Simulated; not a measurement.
# WC (Fm-3m): a soft mode frozen in, part 2 of 3

Aim: this structure of WC (Fm-3m) is to be tested for unstable modes, and one is followed downhill.

DFT PBEsol, scalar-relativistic, plane waves, PAW.

So far, highest frequency on the path or at a solved wavevector (cm⁻¹): step 2 (response at finite wavevector) 690. Also lowest frequency on the path (cm⁻¹): step 2 -154.

## 5. Energy along the mode, all amplitudes (two of the runs are shown above)

An imaginary frequency means negative curvature, so the energy should fall and then rise again as anharmonic terms take over.

Numbers from this step:

| Property | Result |
| --- | --- |
| depth at the lowest point sampled | 5.503 meV/atom |
| largest atomic shift at that point | 0.08 Å |

Table of energy from the parent by largest atomic shift:

| largest atomic shift (Å) | energy from the parent (meV/atom) |
| --- | --- |
| 0.0000 | 0 |
| 0.0400 | -1.81 |
| 0.0800 | -5.50 |
| 0.1400 | -4.62 |
| 0.2200 | 37.2 |

Displacement at unit largest shift by atom:

| atom | x (Å) | y (Å) | z (Å) | size |
| --- | --- | --- | --- | --- |
| W1 | -0.707 | 0.000 | -0.707 | 1.000 |
| W2 | 0.707 | 0.000 | 0.707 | 1.000 |
| W3 | 0.707 | 0.000 | -0.707 | 1.000 |
| W4 | -0.707 | 0.000 | 0.707 | 1.000 |
| C5 | -0.638 | 0.000 | 0.638 | 0.902 |
| C6 | 0.638 | 0.000 | -0.638 | 0.902 |
| C7 | 0.638 | 0.000 | 0.638 | 0.902 |
| C8 | -0.638 | 0.000 | -0.638 | 0.902 |

The lowest of the steps tried is at 0.08 Å, 5.50 meV/atom below the parent; the bottom of the well need not coincide with a step.

## 6. Relaxing from the distorted cell

Starting from the lowest point found, all atoms and the cell are let go, so that strain and other modes of the same symmetry can join in.

Input file input.yaml:

```yaml
crystal:
  lattice:
    - [0.0, 0.0, -4.3452637359]
    - [4.3452637359, 0.0, 0.0]
    - [2.1726318679, -4.3452637359, -2.1726318679]
  atoms:
    - { symbol: W, position: [0.5130184371, 0.4869815629, 0.0] }
    - { symbol: W, position: [-0.0130184371, 0.0130184371, 0.0] }
    - { symbol: W, position: [0.2630184371, 0.7630184371, 0.5] }
    - { symbol: W, position: [0.7369815629, 0.2369815629, 0.5] }
    - { symbol: C, position: [0.4882553279, -0.0117446721, 0.0] }
    - { symbol: C, position: [0.0117446721, 0.5117446721, 0.0] }
    - { symbol: C, position: [0.2382553279, 0.2617446721, 0.5] }
    - { symbol: C, position: [0.7617446721, 0.7382553279, 0.5] }
kpoints:
  mp_grid: { grid: [8, 8, 8] }
hamiltonian:
  xc: pbesol
scf:
  occupations: { method: methfessel_paxton, width: 0.15 }
output:
  forces: true
  stress: true
  eigenvalues: true
relax:
  adjacent_minimum: "off"
  f_tol: 0.002
  max_steps: 120
  cell: { stress_tol: 0.03 }
```

Command:

```
$ dft run input.yaml --threads 4 --pin off --max-ram 7168MiB --backend cpu --events-out ev --progress --plain --runs-dir out
```

Numbers of over 12 decimals in the logs are rounded to 6 here.

Log:

```text
[...]
Crystal: 8 atoms, lattice volume = 82.044 Å³
Basis set: ecut = 420 eV, 1591 PW (Γ), exchange–correlation on 60×60×72 points (8 copies of the dense FFT grid, shifted against one another)
Bands: 44, of which v1, the nominal top of the filled ones, is band 36 counted from 1 (35 counted from 0)
Symmetry: 8 space group operations
[...]
k-points: 59 of 512 (time reversal used)
[...]
SCF iter   1: F=—  HF=-42011.353630 eV  |F-HF|=—  |Δ(HF+E_count)|=         —  Δρ=7.63e-3  dr2=3.94e-2  ethr=1.77e-3  ⟨swp⟩=5.3  Hψ=9958  notcnv=0
[...]
SCF iter   6: F=-42011.345494 eV  HF=-42011.345494 eV  |F-HF|=2.23e-9  |Δ(HF+E_count)|=   1.09e-8  S|Δr|=    0.00e0  Δρ=2.23e-6  dr2=4.87e-9  ethr=1.39e-10  ⟨swp⟩=8.0  Hψ=9897  notcnv=0
SCF 1 converged in 6 iterations: F = -42011.345494 eV  dr2 = 4.87e-9
[...]
relax step   1: F+E_penalty+E_count = -42011.34549444 eV  Δ(F+E_penalty+E_count) = +0.000e0 eV  max|allowed force component| = 1.618e-1 eV/Å  Δτ_max = 0.0000 Å  P = +0.073 GPa  Ω = 82.044 Å³  (6 SCF iters, dr2 threshold 1.00e-7 eV, accepted)
Crystal: 8 atoms, lattice volume = 82.024 Å³
[...]
SCF iter   4: F=-42011.362126 eV  HF=-42011.362126 eV  |F-HF|=3.06e-7  |Δ(HF+E_count)|=   4.43e-6  S|Δr|=    0.00e0  Δρ=3.17e-5  dr2=5.96e-7  ethr=1.11e-9  ⟨swp⟩=5.2  Hψ=12389  notcnv=0
SCF 2 converged in 4 iterations: F = -42011.362126 eV  dr2 = 5.96e-7
[...]
relax step   2: F+E_penalty+E_count = -42011.36212553 eV  Δ(F+E_penalty+E_count) = -1.663e-2 eV  max|allowed force component| = 1.330e-1 eV/Å  Δτ_max = 0.0135 Å  P = +0.265 GPa  Ω = 82.024 Å³  energy of the carried Pulay correction = +4.175e-5 eV  (4 SCF iters, dr2 threshold 8.00e-7 eV, accepted)
Crystal: 8 atoms, lattice volume = 82.258 Å³
Basis set: ecut = 420 eV, 1615 PW (Γ), exchange–correlation on 60×60×72 points (8 copies of the dense FFT grid, shifted against one another)
[...]
SCF iter   5: F=-42011.302885 eV  HF=-42011.302885 eV  |F-HF|=1.72e-7  |Δ(HF+E_count)|=   6.70e-6  S|Δr|=    0.00e0  Δρ=3.17e-5  dr2=6.09e-7  ethr=1.11e-9  ⟨swp⟩=6.5  Hψ=13533  notcnv=0
SCF 3 converged in 5 iterations: F = -42011.302885 eV  dr2 = 6.09e-7
relax step   3: F+E_penalty+E_count = -42011.30288468 eV  Δ(F+E_penalty+E_count) = +5.924e-2 eV  max|allowed force component| = 4.721e-1 eV/Å  Δτ_max = 0.0941 Å  P = +0.618 GPa  Ω = 82.258 Å³  energy of the carried Pulay correction = -4.365e-4 eV  (5 SCF iters, dr2 threshold 8.00e-7 eV, rejected (line search))
[... from here on, the SCF cycles and remarks between the steps are left out ...]
relax step   4: F+E_penalty+E_count = -42011.37631693 eV  Δ(F+E_penalty+E_count) = -1.419e-2 eV  max|allowed force component| = 7.938e-2 eV/Å  Δτ_max = 0.0201 Å  P = -0.935 GPa  Ω = 82.328 Å³  energy of the carried Pulay correction = -5.800e-4 eV  (8 SCF iters, accepted)
relax step   5: F+E_penalty+E_count = -42011.38244866 eV  Δ(F+E_penalty+E_count) = -6.132e-3 eV  max|allowed force component| = 2.271e-2 eV/Å  Δτ_max = 0.0197 Å  P = +0.067 GPa  Ω = 82.168 Å³  energy of the carried Pulay correction = -2.530e-4 eV  (5 SCF iters, dr2 threshold 8.00e-7 eV, accepted)
relax step   6: F+E_penalty+E_count = -42011.38262119 eV  Δ(F+E_penalty+E_count) = -1.725e-4 eV  max|allowed force component| = 1.278e-2 eV/Å  Δτ_max = 0.0028 Å  P = +0.007 GPa  Ω = 82.184 Å³  energy of the carried Pulay correction = -2.846e-4 eV  (4 SCF iters, dr2 threshold 9.49e-8 eV, accepted)
relax step   7: F+E_penalty+E_count = -42011.38282562 eV  Δ(F+E_penalty+E_count) = -2.044e-4 eV  max|allowed force component| = 6.289e-3 eV/Å  Δτ_max = 0.0043 Å  P = -0.014 GPa  Ω = 82.191 Å³  energy of the carried Pulay correction = -2.998e-4 eV  (5 SCF iters, dr2 threshold 5.31e-8 eV, accepted)
relax step   8: F+E_penalty+E_count = -42011.38472810 eV  Δ(F+E_penalty+E_count) = -1.902e-3 eV  max|allowed force component| = 2.741e-2 eV/Å  Δτ_max = 0.0183 Å  P = -0.084 GPa  Ω = 82.224 Å³  energy of the carried Pulay correction = -3.671e-4 eV  (5 SCF iters, dr2 threshold 1.59e-7 eV, accepted)
relax step   9: F+E_penalty+E_count = -42011.37888162 eV  Δ(F+E_penalty+E_count) = +5.846e-3 eV  max|allowed force component| = 3.709e-1 eV/Å  Δτ_max = 0.0738 Å  P = +0.155 GPa  Ω = 82.338 Å³  energy of the carried Pulay correction = -6.003e-4 eV  (5 SCF iters, dr2 threshold 8.00e-7 eV, rejected (line search))
relax step  10: F+E_penalty+E_count = -42011.41306961 eV  Δ(F+E_penalty+E_count) = -2.834e-2 eV  max|allowed force component| = 1.317e-1 eV/Å  Δτ_max = 0.0369 Å  P = -0.055 GPa  Ω = 82.218 Å³  energy of the carried Pulay correction = -3.551e-4 eV  (8 SCF iters, accepted)
relax step  11: F+E_penalty+E_count = -42011.39357348 eV  Δ(F+E_penalty+E_count) = +1.950e-2 eV  max|allowed force component| = 8.211e-1 eV/Å  Δτ_max = 0.0915 Å  P = +0.625 GPa  Ω = 82.220 Å³  energy of the carried Pulay correction = -3.601e-4 eV  (6 SCF iters, dr2 threshold 8.00e-7 eV, rejected (line search))
relax step  12: F+E_penalty+E_count = -42011.44818816 eV  Δ(F+E_penalty+E_count) = -3.512e-2 eV  max|allowed force component| = 4.589e-2 eV/Å  Δτ_max = 0.0457 Å  P = +0.133 GPa  Ω = 82.168 Å³  energy of the carried Pulay correction = -2.530e-4 eV  (8 SCF iters, accepted)
relax step  13: F+E_penalty+E_count = -42011.48749605 eV  Δ(F+E_penalty+E_count) = -3.931e-2 eV  max|allowed force component| = 2.361e-1 eV/Å  Δτ_max = 0.0485 Å  P = -0.057 GPa  Ω = 82.217 Å³  energy of the carried Pulay correction = -3.535e-4 eV  (5 SCF iters, dr2 threshold 8.00e-7 eV, accepted)
relax step  14: F+E_penalty+E_count = -42011.45605671 eV  Δ(F+E_penalty+E_count) = +3.144e-2 eV  max|allowed force component| = 7.464e-1 eV/Å  Δτ_max = 0.0730 Å  P = +1.173 GPa  Ω = 82.051 Å³  energy of the carried Pulay correction = -1.347e-5 eV  (5 SCF iters, dr2 threshold 8.00e-7 eV, rejected (line search))
relax step  15: F+E_penalty+E_count = -42011.51774178 eV  Δ(F+E_penalty+E_count) = -3.025e-2 eV  max|allowed force component| = 1.079e-1 eV/Å  Δτ_max = 0.0365 Å  P = +0.631 GPa  Ω = 82.039 Å³  energy of the carried Pulay correction = +1.070e-5 eV  (8 SCF iters, accepted)
relax step  16: F+E_penalty+E_count = -42011.52118923 eV  Δ(F+E_penalty+E_count) = -3.447e-3 eV  max|allowed force component| = 8.929e-3 eV/Å  Δτ_max = 0.0164 Å  P = +0.071 GPa  Ω = 82.133 Å³  energy of the carried Pulay correction = -1.824e-4 eV  (5 SCF iters, dr2 threshold 8.00e-7 eV, accepted)
relax step  17: F+E_penalty+E_count = -42011.52125982 eV  Δ(F+E_penalty+E_count) = -7.059e-5 eV  max|allowed force component| = 2.717e-3 eV/Å  Δτ_max = 0.0021 Å  P = +0.018 GPa  Ω = 82.148 Å³  energy of the carried Pulay correction = -2.126e-4 eV  (4 SCF iters, dr2 threshold 5.95e-8 eV, accepted)
relax step  18: F+E_penalty+E_count = -42011.52125353 eV  Δ(F+E_penalty+E_count) = +6.288e-6 eV  max|allowed force component| = 4.132e-4 eV/Å  Δτ_max = 0.0003 Å  P = -0.002 GPa  Ω = 82.153 Å³  energy of the carried Pulay correction = -2.222e-4 eV  (4 SCF iters, dr2 threshold 1.08e-8 eV, accepted)
relax step  19: F+E_penalty+E_count = -42011.52183301 eV  Δ(F+E_penalty+E_count) = -5.795e-4 eV  max|allowed force component| = 4.021e-4 eV/Å  Δτ_max = 0.0000 Å  P = -0.001 GPa  Ω = 82.153 Å³  stress off target by 5.10e-2 GPa  SCF on the basis re-selected at this cell (its energy is not comparable with the rows above)  (5 SCF iters)
relax step  20: F+E_penalty+E_count = -42011.52183692 eV  Δ(F+E_penalty+E_count) = -3.914e-6 eV  max|allowed force component| = 3.652e-4 eV/Å  Δτ_max = 0.0002 Å  P = +0.003 GPa  Ω = 82.153 Å³  energy of the carried Pulay correction = +7.952e-7 eV  (3 SCF iters, dr2 threshold 6.51e-9 eV, accepted)
[...]
SCF iter   5: F=-42011.521847 eV  HF=-42011.521847 eV  |F-HF|=0.00e0  |Δ(HF+E_count)|=  7.28e-12  S|Δr|=    0.00e0  Δρ=3.57e-8  dr2=1.39e-12  ethr=1.00e-12  ⟨swp⟩=6.4  Hψ=11448  notcnv=0
SCF 21 converged in 5 iterations: F = -42011.521847 eV  dr2 = 1.39e-12
relax step  21: F+E_penalty+E_count = -42011.52184723 eV  Δ(F+E_penalty+E_count) = -1.030e-5 eV  max|allowed force component| = 3.498e-4 eV/Å  Δτ_max = 0.0000 Å  P = +0.002 GPa  Ω = 82.153 Å³  stress off target by 2.69e-3 GPa  SCF on the basis re-selected at this cell (its energy is not comparable with the rows above)  (5 SCF iters)
[...]
SCF converged after 5 iterations
[...]
Free energy (F): -42011.521847 eV
[...]
Internal energy: -42011.520309 eV  (E = F + TS)
E sigma→0 (E₀):  -42011.521463 eV
Entropy (-TS):   -0.001538 eV (-0.192 meV/atom)
Fermi energy:    22.017897 eV
[...]
--- Forces (eV/Å), atoms counted from 1 ---
  atom   1  W     -0.00000018    -0.00034979    -0.00000018
  atom   2  W      0.00000018    -0.00034979     0.00000018
  atom   3  W      0.00000018     0.00034979    -0.00000018
  atom   4  W     -0.00000018     0.00034979     0.00000018
  atom   5  C      0.00001232    -0.00022825    -0.00001232
  atom   6  C     -0.00001232    -0.00022825     0.00001232
  atom   7  C     -0.00001232     0.00022825    -0.00001232
  atom   8  C      0.00001232     0.00022825     0.00001232
  max |Σ_I F_I| component: 6.94e-18 eV/Å
--- Stress (GPa, compression-positive) ---
        0.002387       0.000000       0.000000
        0.000000       0.002691      -0.000000
       -0.000000      -0.000000       0.002387
  P = ⅓ Tr σ = 0.0025 GPa (0.025 kbar)
--- Band table (eV; the first three rows and the last of 59) ---
  k-point 0: bands = [... 32 lower, 20.3221, 20.7054, 20.7054, 20.9959, 20.9959, 21.1522, 21.3291, 21.6064, ... 4 higher]
  k-point 1: bands = [... 32 lower, 20.2112, 20.2112, 20.4765, 20.4765, 21.2741, 21.2741, 21.3748, 23.1826, ... 4 higher]
  k-point 2: bands = [... 32 lower, 19.9678, 19.9678, 19.9785, 19.9785, 21.5005, 21.8701, 21.8701, 23.0097, ... 4 higher]
  k-point 58: bands = [... 32 lower, 22.5533, 22.5533, 22.5533, 22.5533, 22.8671, 22.8671, 22.8671, 22.8671, ... 4 higher]
--- Relaxed structure (19 steps of the walk, 15 accepted, 2 SCFs on fresh bases) ---
  F+E_penalty+E_count = -42011.52184723 eV   max|allowed force component| = 3.498e-4 eV/Å   (the final SCF, on the basis selected at the relaxed cell)
  cell:  # Å, volume = 82.1534 Å³
    - [3.834151638359014e-18, -2.473501600424691e-11, -4.299216]
    - [4.299216, -2.4735016046674605e-11, -3.8341516383587685e-18]
    - [2.149608, -4.444744, -2.149608]
  atoms:
    - { symbol: W, position: [0.485497, 0.485496, 0.029008] }
    - { symbol: W, position: [-0.014504, -0.014503, 0.029008] }
    - { symbol: W, position: [0.264504, 0.764504, 0.470992] }
    - { symbol: W, position: [0.764503, 0.264503, 0.470992] }
    - { symbol: C, position: [0.512685, 0.012685, -0.025371] }
    - { symbol: C, position: [0.012686, 0.512686, -0.025371] }
    - { symbol: C, position: [0.237314, 0.237315, 0.525371] }
    - { symbol: C, position: [0.737315, 0.737314, 0.525371] }
```

Wall time 1.9 min (4 threads of Arm Neoverse V2, shared host); peak memory 0.48 GiB.

The steps of the relaxation:

| step | energy less that of the first step (eV) | largest force component (eV/Å) | pressure (GPa) | volume (Å³) |
| --- | --- | --- | --- | --- |
| 1 | 0.0000 | 0.1618 | 0.07 | 82.04 |
| 2 | -0.0166 | 0.1330 | 0.27 | 82.02 |
| 3 | 0.0426 | 0.4721 | 0.62 | 82.26 |
| 4 | -0.0308 | 0.0794 | -0.93 | 82.33 |
| 5 | -0.0370 | 0.0227 | 0.07 | 82.17 |
| 6 | -0.0371 | 0.0128 | 0.01 | 82.18 |
| 7 | -0.0373 | 0.0063 | -0.01 | 82.19 |
| 8 | -0.0392 | 0.0274 | -0.08 | 82.22 |
| 9 | -0.0334 | 0.3709 | 0.16 | 82.34 |
| 10 | -0.0676 | 0.1317 | -0.05 | 82.22 |
| 11 | -0.0481 | 0.8211 | 0.62 | 82.22 |
| 12 | -0.1027 | 0.0459 | 0.13 | 82.17 |
| 13 | -0.1420 | 0.2361 | -0.06 | 82.22 |
| 14 | -0.1106 | 0.7464 | 1.17 | 82.05 |
| 15 | -0.1722 | 0.1079 | 0.63 | 82.04 |
| 16 | -0.1757 | 0.0089 | 0.07 | 82.13 |
| 17 | -0.1758 | 0.0027 | 0.02 | 82.15 |
| 18 | -0.1758 | 0.0004 | 0.00 | 82.15 |
| 19* | -0.1763 | 0.0004 | 0.00 | 82.15 |
| 20 | -0.1763 | 0.0004 | 0.00 | 82.15 |
| 21* | -0.1764 | 0.0003 | 0.00 | 82.15 |

Relaxation steps marked * repeat the geometry before them on a plane-wave basis chosen anew for their cell, so energy and pressure can jump there. Relaxation steps 3, 9, 11, 14 were tried and not accepted.

Forces are held to the 8 operations that the run works with; a distortion that breaks them can't arise in this run.

| cell as run | before | after | change |
| --- | --- | --- | --- |
| a (Å) | 4.345 | 4.299 | -1.1 % |
| b (Å) | 4.345 | 4.299 | -1.1 % |
| c (Å) | 5.322 | 5.385 | +1.2 % |
| α (°) | 65.91 | 66.47 | +0.9 % |
| β (°) | 65.91 | 66.47 | +0.9 % |
| volume (Å³/atom) | 10.26 | 10.27 | +0.1 % |

The atoms that moved most (Å, as changes of fractional coordinates times the final cell):

| atom | dx | dy | dz | length |
| --- | --- | --- | --- | --- |
| W1 | 0.056 | -0.129 | 0.056 | 0.151 |
| W4 | 0.056 | 0.129 | -0.056 | 0.151 |
| W2 | -0.056 | -0.129 | -0.056 | 0.151 |
| W3 | -0.056 | 0.129 | 0.056 | 0.151 |
| C8 | 0.050 | -0.113 | 0.050 | 0.133 |
| C5 | 0.050 | 0.113 | -0.050 | 0.133 |
| C6 | -0.050 | 0.113 | 0.050 | 0.133 |
| C7 | -0.050 | -0.113 | -0.050 | 0.133 |

Final coordinates:

```
W C
1.0
     0.00000    0.00000   -4.29922
     4.29922    0.00000    0.00000
     2.14961   -4.44474   -2.14961
W C
4 4
Direct
  0.48550 0.48550 0.02901
  0.98550 0.98550 0.02901
  0.26450 0.76450 0.47099
  0.76450 0.26450 0.47099
  0.51269 0.01269 0.97463
  0.01269 0.51269 0.97463
  0.23731 0.23731 0.52537
  0.73731 0.73731 0.52537
```

Numbers from this step:

```
pressure        : 0.002489 GPa
volume per atom : 10.27 Å³
```

The distorted start has space group I-42m; the relaxation ends in P4/nmm.

## 7. The new phase in its own primitive cell

The relaxed structure is symmetrised, reduced to its primitive cell and relaxed tightly, as its phonons need.

System of this step: WC (P4/nmm). Symmetry: P4/nmm, No. 129, tetragonal system. Conventional cell: a = 3.040 Å, b = 3.040 Å, c = 4.445 Å, α = 90.00°, β = 90.00°, γ = 90.00°. Nearest to W lie 6 C at 2.16 to 2.24 Å. Nearest to C lie 6 W at 2.16 to 2.24 Å. Farther neighbours are not listed.

input.yaml, the sections that differ from step 6:

```yaml
crystal:
  lattice:
    - [3.0400050176, 0.0, 0.0]
    - [0.0, 3.0400050176, 0.0]
    - [0.0, 0.0, 4.4447436973]
  atoms:
    - { symbol: W, position: [0.5, 0.0, 0.720992143] }
    - { symbol: W, position: [0.0, 0.5, 0.279007857] }
    - { symbol: C, position: [0.0, 0.5, 0.7753709374] }
    - { symbol: C, position: [0.5, 0.0, 0.2246290626] }
kpoints:
  mp_grid: { grid: [12, 12, 10] }
relax:
  adjacent_minimum: "off"
  f_tol: 0.001
  max_steps: 60
  cell: { stress_tol: 0.01 }
# hamiltonian, scf, output: as in step 6
```

Log:

```text
[...]
Crystal: 4 atoms, lattice volume = 41.077 Å³
Basis set: ecut = 420 eV, 799 PW (Γ), exchange–correlation on 48×48×60 points (8 copies of the dense FFT grid, shifted against one another)
Bands: 22, of which v1, the nominal top of the filled ones, is band 18 counted from 1 (17 counted from 0)
Symmetry: 16 space group operations
[...]
k-points: 168 of 1440
[...]
--- Relaxed structure (7 steps of the walk, 7 accepted, 2 SCFs on fresh bases) ---
[...]
cell:  # Å, volume = 41.0675 Å³
    - [3.041010, 0, 0.0]
    - [0, 3.041010, 0]
    - [0.0, 0, 4.440817]
  atoms:
    - { symbol: W, position: [0.500000, 0, 0.721579] }
    - { symbol: W, position: [0, 0.500000, 0.278421] }
    - { symbol: C, position: [0, 0.500000, 0.774990] }
    - { symbol: C, position: [0.500000, 0, 0.225010] }
[key lines of the parts left out:]
SCF converged after 4 iterations
Free energy (F): -21005.754082 eV
Fermi energy:    22.023233 eV
P = ⅓ Tr σ = -0.0000 GPa (-0.000 kbar)
```

The job ended after 18 s (4 threads; peak memory 0.44 GiB; 69 s of CPU time).

Little changed from the start: no atom moved by 0.005 Å and no cell edge by 0.1 %.

Numbers from this step:

```yaml
pressure: -3.50e-5 GPa
```

The largest force component left is 0.0079 meV/Å and the pressure is 0.000 GPa, within the tolerances set. The cell now holds 10.27 Å³/atom.

(Continued in part 3 of 3.)

[Logs are printed without paths, hosts, clocks, repeated set-up lines and the standing remarks that a program may print on its own settings, such as how far it seeks lower states.]

[Hosts, paths, dates, database ids (printed as entryN), source tags and the programs' standing remarks are cut or masked in the printed files.]
